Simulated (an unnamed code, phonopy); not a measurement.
## InTe2 (hypothetical): highest at Gamma without the LO-TO term against volume, fitted and tested on a withheld row

System: InTe2 (hypothetical), 1 In and 2 Te in the cell, space group Fm-3m. From the study “Grüneisen parameters and expansion of InTe2 (hypothetical, Fm-3m)”.

Method: DFT PBEsol, scalar-relativistic, plane waves, PAW (unnamed code). Settings shared by all rows: cutoff 420 eV. Imaginary modes appear at V/V0 = 0.97, 0.985, 1, 1.015, 1.03 and 1.05, so too few stable volumes remain for a free-energy fit. The q-mesh is coarse, so only a few wavevectors were solved. In a metal soft modes also hang on the k-mesh and the smearing, which were not converged here.

The table, with one value held back:

```
volume (Å³/atom)  highest at Gamma without the LO-TO term (cm⁻¹)
          30.426                                               ?
          30.896                                           88.81
          31.367                                           84.48
          31.837                                           80.21
          32.308                                           76.01
          32.935                                           70.47
```

**Question.** Fit the rows given and predict the highest at Gamma without the LO-TO term at volume = 30.426 Å³/atom.

**Law.** A mode with a constant Grüneisen parameter γ obeys ln ω = const − γ ln V, a straight line in u = ln(V/31.837). In symbols, ln ω = c0 + c1 u, with highest at Gamma without the LO-TO term in cm⁻¹.

**Fit.** Least squares on 5 rows: the means are 7.4360e-4 for u and 4.37874 for ln ω; the sums about the means are Sxx = 0.00248392 and Sxy = -0.00898353. So c1 = Sxy/Sxx = -3.6167 and c0 = 4.37874 − c1 × 7.4360e-4 = 4.3814.

```
volume (Å³/atom)          u    ln ω  computed     fit  computed − fit
          30.896  -0.030002  4.4865     88.81  89.113          -0.303
          31.367  -0.014873  4.4365     84.48  84.368           0.112
          31.837          0  4.3846     80.21  79.950           0.260
          32.308   0.014686  4.3309     76.01  75.814           0.196
          32.935   0.033907  4.2552     70.47  70.723          -0.253
```

The slope gives γ = −c1 = 3.62: the frequency falls as the cell expands.

**Prediction.** At volume = 30.426 Å³/atom, u = -0.045332, the fit gives ln ω = 4.5454, so the law predicts 94.194 cm⁻¹. The computed value is 93.22 cm⁻¹, 0.974 below the prediction (1.0 % of it). The row lies beyond the fitted rows, so this is an extrapolation.

Measured cost of this study's runs, whether or not they are used above (unnamed code, PBEsol, InTe2, 3 atoms, cutoff 420 eV), all on 4 threads of Arm Neoverse V1, shared host:

| run | k-mesh | q-mesh | runs | wall time |
| --- | --- | --- | --- | --- |
| SCF | 6×6×6 | – | 1 | 0.81 s |
| cell relaxation | 6×6×6 | – | 1 | 3.7 s |
| cell relaxation | 10×10×10 | – | 2 | 6 to 6.2 s each |
| DFPT phonons | 10×10×10 | 2×2×2 | 6 | 1.9 to 2 min each |
| SCF | 10×10×10 | – | 5 | 1.9 to 2.5 s each |

[Logs are printed without paths, hosts, clocks, repeated set-up lines and the standing remarks that a program may print on its own settings, such as how far it seeks lower states.]

[Hosts, paths, dates, database ids (printed as entryN), source tags and the programs' standing remarks are cut or masked in the printed files.]

[A step with changed settings may run another functional than the one named; its input shows which.]
